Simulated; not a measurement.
# SnS2/HfS2: short-period superlattices, part 3 of 4

How do the layer thicknesses change the gap of SnS2/HfS2? The crystals are SnS2 1T layers and HfS2 1T layers, on a common net of side 3.655 Å (-0.7 % and +0.7 % against typed lattice constants near PBE's). Layer spacings come from each crystal relaxed along the normal on that net, and the joins take the mean spacing. The stacks are then relaxed. The first steps treat the bulk crystals alone.

PBE+D3(BJ) DFT, plane waves, PAW files (the session's first sound run).

So far, gap on path (eV): step 3 (the bulk crystal and its band edges, strain -0.0068, crystal SnS2 1T layers) 1.26; step 5 (band edges, strain 0.0069, crystal HfS2 1T layers) 0.919.

## 7. Band edges of the superlattice, atomic layers of each crystal 12×6

This step: PBE DFT, plane waves, PAW files.

The band edges of this cell are searched, off the mesh as well. The next step's energy window follows from its gap.

input.yaml reads:

```yaml
crystal:
  lattice:
    - [3.655, 0.0, 0.0]
    - [-1.8275, 3.1653228508, 0.0]
    - [0.0, 0.0, 34.7798311682]
  atoms:
    - { symbol: S, position: [0.3333333333, 0.6666666667, 0.0] }
    - { symbol: Sn, position: [0.0, 0.0, 0.0426503107] }
    - { symbol: S, position: [0.6666666667, 0.3333333333, 0.0853006213] }
    - { symbol: S, position: [0.3333333333, 0.6666666667, 0.1676217601] }
    - { symbol: Sn, position: [0.0, 0.0, 0.2102720707] }
    - { symbol: S, position: [0.6666666667, 0.3333333333, 0.2529223814] }
    - { symbol: S, position: [0.3333333333, 0.6666666667, 0.3352435201] }
    - { symbol: Sn, position: [0.0, 0.0, 0.3778938308] }
    - { symbol: S, position: [0.6666666667, 0.3333333333, 0.4205441415] }
    - { symbol: S, position: [0.3333333333, 0.6666666667, 0.5028652802] }
    - { symbol: Sn, position: [0.0, 0.0, 0.5455155909] }
    - { symbol: S, position: [0.6666666667, 0.3333333333, 0.5881659015] }
    - { symbol: S, position: [0.3333333333, 0.6666666667, 0.6704881511] }
    - { symbol: Hf, position: [0.0, 0.0, 0.7117047108] }
    - { symbol: S, position: [0.6666666667, 0.3333333333, 0.7529212706] }
    - { symbol: S, position: [0.3333333333, 0.6666666667, 0.835244631] }
    - { symbol: Hf, position: [0.0, 0.0, 0.8764611907] }
    - { symbol: S, position: [0.6666666667, 0.3333333333, 0.9176777504] }
kpoints:
  mp_grid: { grid: [8, 8, 2] }
  band_path: { path: [VBM, CBM], npoints: 24 }
scf:
  occupations: { method: fixed }
  max_iter: 120
hamiltonian:
  xc: pbe
output:
  eigenvalues: true
  write_potential: true
  write_density: true
  volumetric_format: npy
  elf: true
```

On the command line:

```bash
$ dft run input.yaml --threads 4 --pin off --max-ram 8192MiB --backend cpu --events-out ev --progress --plain --runs-dir out
```

Numbers of over 12 decimals in the logs are rounded to 6 here.

What it wrote:

```text
[...]
Crystal: 18 atoms, lattice volume = 402.377 Å³
Basis set: ecut = 420 eV, 7725 PW (Γ)
Bands: 108, of which v1, the nominal top of the filled ones, is band 90 counted from 1 (89 counted from 0)
Symmetry: 12 space group operations
[...]
k-points: 20 of 128
[...]
SCF iter   1: F=—  HF=-66377.939510 eV  |F-HF|=—  |Δ(HF+E_count)|=         —  Δρ=1.25e-3  dr2=7.59e-3  ethr=1.77e-3  ⟨swp⟩=5.0  Hψ=7115  notcnv=0  defer=285
[...]
SCF iter   8: F=-66377.941723 eV  HF=-66377.941723 eV  |F-HF|=1.93e-8  |Δ(HF+E_count)|=   2.28e-7  Δρ=2.16e-6  dr2=4.64e-8  ethr=5.56e-11  ⟨swp⟩=12.2  Hψ=9408  notcnv=0
SCF 1 converged in 8 iterations: F = -66377.941723 eV  dr2 = 4.64e-8
[...]
SCF converged after 8 iterations
Free energy (F): -66377.941723 eV
[...]
Internal energy: -66377.941723 eV  (E = F + TS)
E sigma→0 (E₀):  -66377.941723 eV
Fermi energy:    7.646344 eV
[...]
--- Band table (eV; the first three rows and the last of 20) ---
  k-point 0: bands = [... 86 lower, 7.4189, 7.5069, 7.5069, 7.6349, 9.4141, 9.5562, 9.5562, 9.5858, ... 14 higher]
  k-point 1: bands = [... 86 lower, 7.4189, 7.5069, 7.5069, 7.5492, 9.4354, 9.5562, 9.5562, 9.5858, ... 14 higher]
  k-point 2: bands = [... 86 lower, 7.2516, 7.2886, 7.3023, 7.6463, 9.5359, 9.5786, 10.0481, 10.0718, ... 14 higher]
  k-point 19: bands = [... 86 lower, 6.7095, 6.7787, 6.9508, 7.0431, 9.4502, 9.6626, 9.9272, 10.0831, ... 14 higher]
```

It took 1.9 min on 4 threads of Arm Neoverse V1, shared host; peak memory 1.8 GiB.

Numbers from this step:

* free energy: -66377.9417 eV
* gap on the k-mesh: 1.034 eV
* gap on path: 1.015 eV, by band count; negative where bands overlap
* edge places on path: 0, 1.019 1/A along the path

The electronic bands at the labelled points (eV, zero at the Fermi level (highest filled level under fixed occupations); v1 is the highest filled band, c1 the lowest empty one):

| point | v4 | v3 | v2 | v1 | c1 | c2 | c3 | c4 |
| --- | --- | --- | --- | --- | --- | --- | --- | --- |
| VBM | -0.40 | -0.39 | -0.36 | 0.02 | 2.03 | 2.06 | 2.12 | 2.14 |
| halfway | -0.51 | -0.50 | -0.36 | -0.33 | 1.69 | 1.73 | 2.02 | 2.18 |
| CBM | -0.82 | -0.77 | -0.64 | -0.55 | 1.03 | 1.10 | 1.19 | 1.26 |

ELF in the ca plane at fractional y = 0.000, with atoms of Sn and Hf within 0.2 Å of it. It is the smooth field of the valence electrons, not physical close to the nuclei.

Ten even steps from '0' (0.00) to '9' (0.84), each cell a mean:
```
00001220002210000000017999610000000002899940
00123332123332100012214787313210002321588622
01356532233565310146742222257630015664222236
02688753235788620268985212689851037887411368
03788852125888730279987324799861048998632589
02788853135888720278986323799861037998522479
01577643234677510157863111478741026886211257
00234432223443200024422554235420013442355323
00012221012221000001116999411100001112799831
00001220002210000000018999710000000003999950
```
Columns run along c (16.0 Å, from fractional 0.46 to 0.92 of the cell), rows up along a (3.7 Å). Atoms in or near the plane, at fractional coordinates: Sn at (0.55, 0.00), Hf at (0.71, 0.00), Hf at (0.88, 0.00).

Valence density in the ca plane at fractional y = 0.000, with atoms of Sn and Hf within 0.2 Å of it. It is the smooth field of the valence electrons, not physical close to the nuclei.

Values in e/Å³, 6 rows by 16 columns, each cell a mean:
```
 0  0  3  4  0  0  0  0 10  5  0  0  0  1 13  2
 0  0  0  0  0  0  0  0  1  1  0  0  0  0  1  0
 0  0  0  0  0  0  0  0  0  0  0  0  0  0  0  0
 0  0  0  0  0  0  0  0  0  0  0  0  0  0  0  0
 0  0  1  1  0  0  0  0  2  1  0  0  0  0  3  1
 0  0  4  6  0  0  0  0 15  8  0  0  0  1 20  3
```
Columns run along c (16.0 Å, from fractional 0.46 to 0.92 of the cell), rows up along a (3.7 Å). Atoms in or near the plane, at fractional coordinates: Sn at (0.55, 0.00), Hf at (0.71, 0.00), Hf at (0.88, 0.00).

Electrostatic potential energy in the ca plane at fractional y = 0.000, with atoms of Sn and Hf within 0.2 Å of it. With pseudopotentials it is smooth inside the atoms' cores, unlike the true potential.

Ten even steps from '0' (-32 eV) to '9' (13 eV), each cell a mean:
```
99998659995789999999861000278999999985000037
99999855655899999999874102579999999987310268
99999876567899999999987656789999999988755678
99998888888889999999888888888999999988888888
99988899999888999998889999888899999888999988
99988898899888999998888888888999999888888888
99999887778899999999988777889999999988877788
99999865556899999999986324689999999987533478
99999747974799999999862000378999999986100047
99998659995689999999860010168999999984000037
```
Columns run along c (16.0 Å, from fractional 0.46 to 0.92 of the cell; values clipped at the 3rd and 97th percentile), rows up along a (3.7 Å). Atoms in or near the plane, at fractional coordinates: Sn at (0.55, 0.00), Hf at (0.71, 0.00), Hf at (0.88, 0.00).

The searched edges give 1.01 eV, against 1.03 eV on the mesh.

## 8. Minibands and complex bands along the stacking, atomic layers of each crystal 12×6, gap between the searched band edges 1.01484 eV

This step: PBE DFT, plane waves, PAW files; complex bands by layer matching along the plane's normal.

The whole cell is now the period, so open channels are minibands and Im kz is the decay through the stack.

input.yaml: that of step 7 with these lines changed.

```diff
@@ -26,3 +26,2 @@
   mp_grid: { grid: [8, 8, 2] }
-  band_path: { path: [VBM, CBM], npoints: 24 }
 scf:
@@ -34,5 +33,6 @@
   eigenvalues: true
-  write_potential: true
-  write_density: true
-  volumetric_format: npy
-  elf: true
+  transmission:
+    leads: [[0, 0]]
+    kpoints: [[0.0, 0.0], [0.0, -0.5]]
+    e_range: [-1.5, 2.51]
+    de: 0.06
```

What it wrote:

```text
[...]
Crystal: 18 atoms, lattice volume = 402.377 Å³
Basis set: ecut = 420 eV, 7725 PW (Γ)
Bands: 108, of which v1, the nominal top of the filled ones, is band 90 counted from 1 (89 counted from 0)
Symmetry: 12 space group operations
[...]
k-points: 20 of 128
[...]
SCF iter   1: F=—  HF=-66377.939510 eV  |F-HF|=—  |Δ(HF+E_count)|=         —  Δρ=1.25e-3  dr2=7.59e-3  ethr=1.77e-3  ⟨swp⟩=5.0  Hψ=7115  notcnv=0  defer=285
[...]
SCF iter   8: F=-66377.941723 eV  HF=-66377.941723 eV  |F-HF|=1.93e-8  |Δ(HF+E_count)|=   2.28e-7  Δρ=2.16e-6  dr2=4.64e-8  ethr=5.56e-11  ⟨swp⟩=12.2  Hψ=9408  notcnv=0
SCF 1 converged in 8 iterations: F = -66377.941723 eV  dr2 = 4.64e-8
[...]
transmission: 45 of 90 steps passed
transmission: 90 of 90 steps passed
SCF converged after 8 iterations
Free energy (F): -66377.941723 eV
[...]
Internal energy: -66377.941723 eV  (E = F + TS)
E sigma→0 (E₀):  -66377.941723 eV
Fermi energy:    7.646344 eV
[...]
--- Band table (eV; the first three rows and the last of 20) ---
  k-point 0: bands = [... 86 lower, 7.4189, 7.5069, 7.5069, 7.6349, 9.4141, 9.5562, 9.5562, 9.5858, ... 14 higher]
  k-point 1: bands = [... 86 lower, 7.4189, 7.5069, 7.5069, 7.5492, 9.4354, 9.5562, 9.5562, 9.5858, ... 14 higher]
  k-point 2: bands = [... 86 lower, 7.2516, 7.2886, 7.3023, 7.6463, 9.5359, 9.5786, 10.0481, 10.0718, ... 14 higher]
  k-point 19: bands = [... 86 lower, 6.7095, 6.7787, 6.9508, 7.0431, 9.4502, 9.6626, 9.9272, 10.0831, ... 14 higher]
--- Transmission ---
  basis      : 97 plane waves across, 45 finite elements along
  points     : 2, as listed
  energies   : 67 from -1.500000 to 2.460000 eV about the Fermi level, 0.060000 eV apart; the leads are filled to 0.516836 eV, and channels, transmission and decay are at 0.540000 eV
  crystal 0  : S12Hf2Sn4, at the sites [0, 0], period 34.7798 Å: whole cells are its period
    offset         : up to 0.0000 Å between an atom of the period and one for which it stands
    channels       : 0.000000e0 a spin
    conductance    : none, the energies end too early or step too widely for 300 K: set another output.transmission.e_range or a lower de, or, where they end at an eighth of basis.ecutwfc, a higher one
    slowest decay  : 0.1409 /Å at (0.0000, 0.0000)
```

It took 27 s on 4 threads; peak memory 1.6 GiB.

This step gave:

- decay constant at the filling level, zone centre: 0.1409 Å⁻¹
- decay constant at the filling level, slowest listed point: 0.1409 Å⁻¹

Lower lead, k parallel (0, 0); values up to 0.5182 1/Å, a degenerate pair printed once or twice; energies at which all values exceed this have no row. Table of Im kz of the slowest decaying states by energy, zero at the highest filled level on the SCF mesh:

| energy (eV) | decay 1 (Å⁻¹) | decay 2 (Å⁻¹) |
| --- | --- | --- |
| -1.50 | - | - |
| -1.38 | - | - |
| -1.26 | - | - |
| -1.20 | - | - |
| -1.08 | 0.00353 | 0.446 |
| -0.96 | 0.0518 | - |
| -0.84 | 0.236 | - |
| -0.78 | 0.268 | - |
| -0.66 | 0.227 | - |
| -0.54 | 0.120 | - |
| -0.42 | 0.221 | - |
| -0.30 | 0.279 | - |
| -0.24 | 0.0254 | 0.245 |
| -0.12 | 0.0206 | 0.305 |
| 0.00 | 0.0253 | 0.415 |
| 0.12 | 0.0796 | 0.468 |
| 0.24 | 0.105 | 0.506 |
| 0.30 | 0.115 | - |
| 0.42 | 0.130 | - |
| 0.54 | 0.141 | - |
| 0.66 | 0.149 | - |
| 0.72 | 0.152 | - |
| 0.84 | 0.157 | - |
| 0.96 | 0.159 | - |
| 1.08 | 0.158 | - |
| 1.20 | 0.155 | - |
| 1.26 | 0.152 | - |
| 1.38 | 0.144 | - |
| 1.50 | 0.131 | - |
| 1.62 | 0.110 | - |
| 1.74 | 0.0598 | - |
| 1.80 | 0.0364 | - |
| 1.92 | 0.0743 | - |
| 2.04 | 0.0580 | - |
| 2.16 | 0.0360 | - |
| 2.22 | 0.0598 | - |
| 2.34 | 0.0631 | - |
| 2.46 | - | - |

Lower lead, k parallel (0, -0.5); values up to 0.5182 1/Å, a degenerate pair printed once or twice; energies at which all values exceed this have no row. Im kz of the slowest decaying states against energy, zero at the highest filled level on the SCF mesh:

```
energy (eV)  decay 1 (Å⁻¹)  decay 2 (Å⁻¹)  decay 3 (Å⁻¹)
      -1.50         0.0839          0.263          0.284
      -1.38         0.0920          0.199          0.252
      -1.20          0.146          0.240              -
      -1.08         0.0346          0.176          0.242
      -0.96          0.136          0.159              -
      -0.84         0.0343          0.107          0.259
      -0.66         0.0907          0.135          0.289
      -0.54          0.134          0.173          0.299
      -0.42          0.200          0.254          0.304
      -0.30          0.221          0.306          0.308
      -0.12          0.247          0.303          0.362
       0.00          0.263          0.294          0.389
       0.12          0.281          0.411              -
       0.30          0.279          0.438              -
       0.42          0.274          0.453              -
       0.54          0.267          0.466              -
       0.66          0.255          0.477              -
       0.84          0.194          0.259          0.491
       0.96          0.129          0.251          0.498
       1.08          0.227          0.505              -
       1.26         0.0145          0.206          0.513
       1.38         0.0285          0.195          0.517
       1.50          0.143          0.231              -
       1.62          0.203          0.266              -
       1.80          0.251          0.292              -
       1.92          0.274          0.303              -
       2.04          0.292          0.311              -
       2.16          0.307          0.316              -
       2.34          0.323          0.323              -
       2.46          0.323          0.335              -
```

At the listed wavevectors the last open channel is at -0.06 eV and the next at +1.08 eV on the grid. At +0.54 eV, the grid energy nearest the filling level (the middle of the gap on the SCF mesh), the slowest state at the listed wavevectors decays with κ = 0.141 Å⁻¹, its amplitude falling by e over 7.1 Å.

## 9. Relaxation, stack SnS2 6 / HfS2 6, atomic layers of each crystal 6×6

This step: PBE+D3(BJ) DFT, plane waves, PAW files.

System of this step: SnS2 (6) / HfS2 (6). The cell holds 12 atoms: 8 S, 2 Sn and 2 Hf. Its edges and angles: a = 3.655 Å, b = 3.655 Å, c = 23.120 Å, α = 90.0°, β = 90.0°, γ = 120.0°. Regions: 0: SnS2, 6 atoms (4 S and 2 Sn); 1: HfS2, 6 atoms (4 S and 2 Hf). The structure's axis is c.

The stack is relaxed at a fixed cell, since the spacings at the joins were only estimated. The total length stays as laid.

input.yaml reads:

```yaml
crystal:
  lattice:
    - [3.655, 0.0, 0.0]
    - [-1.8275, 3.1653228508, 0.0]
    - [0.0, 0.0, 23.1201181372]
  atoms:
    - { symbol: S, position: [0.3333333333, 0.6666666667, 0.0] }
    - { symbol: Sn, position: [0.0, 0.0, 0.0641593004] }
    - { symbol: S, position: [0.6666666667, 0.3333333333, 0.1283186007] }
    - { symbol: S, position: [0.3333333333, 0.6666666667, 0.2521551352] }
    - { symbol: Sn, position: [0.0, 0.0, 0.3163144356] }
    - { symbol: S, position: [0.6666666667, 0.3333333333, 0.380473736] }
    - { symbol: S, position: [0.3333333333, 0.6666666667, 0.5043119415] }
    - { symbol: Hf, position: [0.0, 0.0, 0.5663144356] }
    - { symbol: S, position: [0.6666666667, 0.3333333333, 0.6283169297] }
    - { symbol: S, position: [0.3333333333, 0.6666666667, 0.7521568063] }
    - { symbol: Hf, position: [0.0, 0.0, 0.8141593004] }
    - { symbol: S, position: [0.6666666667, 0.3333333333, 0.8761617944] }
kpoints:
  mp_grid: { grid: [8, 8, 2] }
scf:
  occupations: { method: fixed }
  max_iter: 120
hamiltonian:
  xc: pbe
  dispersion: d3bj
output:
  eigenvalues: false
  forces: true
relax:
  f_tol: 0.02
  max_steps: 40
```

What it wrote:

```text
[...]
Crystal: 12 atoms, lattice volume = 267.483 Å³
Basis set: ecut = 420 eV, 5141 PW (Γ), exchange–correlation on 50×50×320 points (8 copies of the dense FFT grid, shifted against one another)
Bands: 77, of which v1, the nominal top of the filled ones, is band 64 counted from 1 (63 counted from 0)
Symmetry: 12 space group operations
[...]
k-points: 20 of 128
[...]
SCF iter   1: F=—  HF=-50723.098057 eV  |F-HF|=—  |Δ(HF+E_count)|=         —  Δρ=1.34e-3  dr2=6.54e-3  ethr=1.77e-3  ⟨swp⟩=5.0  Hψ=4834  notcnv=0  defer=195
[...]
SCF iter   6: F=-50723.098463 eV  HF=-50723.098463 eV  |F-HF|=2.27e-7  |Δ(HF+E_count)|=   1.12e-6  Δρ=1.51e-5  dr2=1.14e-6  ethr=4.53e-9  ⟨swp⟩=2.2  Hψ=5554  notcnv=0
SCF 1 converged in 6 iterations: F = -50723.098463 eV  dr2 = 1.14e-6
[...]
relax step   1: F+E_penalty+E_count = -50723.09846297 eV  Δ(F+E_penalty+E_count) = +0.000e0 eV  max|allowed force component| = 1.276e-2 eV/Å  Δτ_max = 0.0000 Å  (6 SCF iters, dr2 threshold 1.00e-5 eV, accepted)
[...]
SCF iter   4: F=-50723.098464 eV  HF=-50723.098464 eV  |F-HF|=1.35e-9  |Δ(HF+E_count)|=   1.78e-7  Δρ=1.03e-6  dr2=5.12e-9  ethr=7.81e-11  ⟨swp⟩=4.0  Hψ=4969  notcnv=0
SCF 2 converged in 4 iterations: F = -50723.098464 eV  dr2 = 5.12e-9
relax step   2: F+E_penalty+E_count = -50723.09846373 eV  Δ(F+E_penalty+E_count) = -7.600e-7 eV  max|allowed force component| = 1.250e-2 eV/Å  Δτ_max = 0.0000 Å  (4 SCF iters, accepted)
SCF converged after 4 iterations
Free energy (F): -50723.098464 eV
[...]
Internal energy: -50723.098464 eV  (E = F + TS)
E sigma→0 (E₀):  -50723.098464 eV
Fermi energy:    8.073076 eV
[...]
--- Forces (eV/Å), atoms counted from 1 ---
  atom   1  S     -0.00000000     0.00000000     0.01066234
  atom   2  Sn     0.00000000     0.00000000    -0.00589605
  atom   3  S      0.00000000    -0.00000000     0.00085715
  atom   4  S      0.00000000     0.00000000    -0.00085715
  atom   5  Sn    -0.00000000    -0.00000000     0.00589605
  atom   6  S     -0.00000000    -0.00000000    -0.01066234
  atom   7  S      0.00000000    -0.00000000    -0.01249702
  atom   8  Hf     0.00000000     0.00000000     0.00941406
  atom   9  S     -0.00000000     0.00000000     0.00011282
  atom  10  S     -0.00000000    -0.00000000    -0.00011282
  atom  11  Hf     0.00000000    -0.00000000    -0.00941406
  atom  12  S      0.00000000     0.00000000     0.01249702
  max |Σ_I F_I| component: 1.85e-17 eV/Å
--- Relaxed structure (2 steps of the walk, 2 accepted, 0 SCFs on fresh bases) ---
  F+E_penalty+E_count = -50723.09846373 eV   max|allowed force component| = 1.250e-2 eV/Å
  atoms:
    - { symbol: S, position: [0.333333, 0.666667, -1.6666668623914003e-11] }
    - { symbol: Sn, position: [0.0, 0.0, 0.064159] }
    - { symbol: S, position: [0.666667, 0.333333, 0.128319] }
    - { symbol: S, position: [0.333333, 0.666667, 0.252155] }
    - { symbol: Sn, position: [0.0, 0.0, 0.316314] }
    - { symbol: S, position: [0.666667, 0.333333, 0.380474] }
    - { symbol: S, position: [0.333333, 0.666667, 0.504312] }
    - { symbol: Hf, position: [0.0, 0.0, 0.566314] }
    - { symbol: S, position: [0.666667, 0.333333, 0.628317] }
    - { symbol: S, position: [0.333333, 0.666667, 0.752157] }
    - { symbol: Hf, position: [0.0, 0.0, 0.814159] }
    - { symbol: S, position: [0.666667, 0.333333, 0.876162] }
[...]
```

Run time: 8.2 s. Hardware: 4 threads; peak memory 0.95 GiB; 32 s of CPU time.

Hardly anything moved in the relaxation; the energy changed by under 0.2 meV an atom.

This step gave:

| Quantity | Value |
| --- | --- |
| free energy | -50723.0985 eV |
| Fermi energy | 8.073 eV |

The largest force component on a free atom ends at 0.012 eV/Å.

[end of part 3 of 4]

[Logs are printed without paths, hosts, clocks, repeated set-up lines and the standing remarks that a program may print on its own settings, such as how far it seeks lower states.]

[Hosts, paths, dates, database ids (printed as entryN), source tags and the programs' standing remarks are cut or masked in the printed files.]
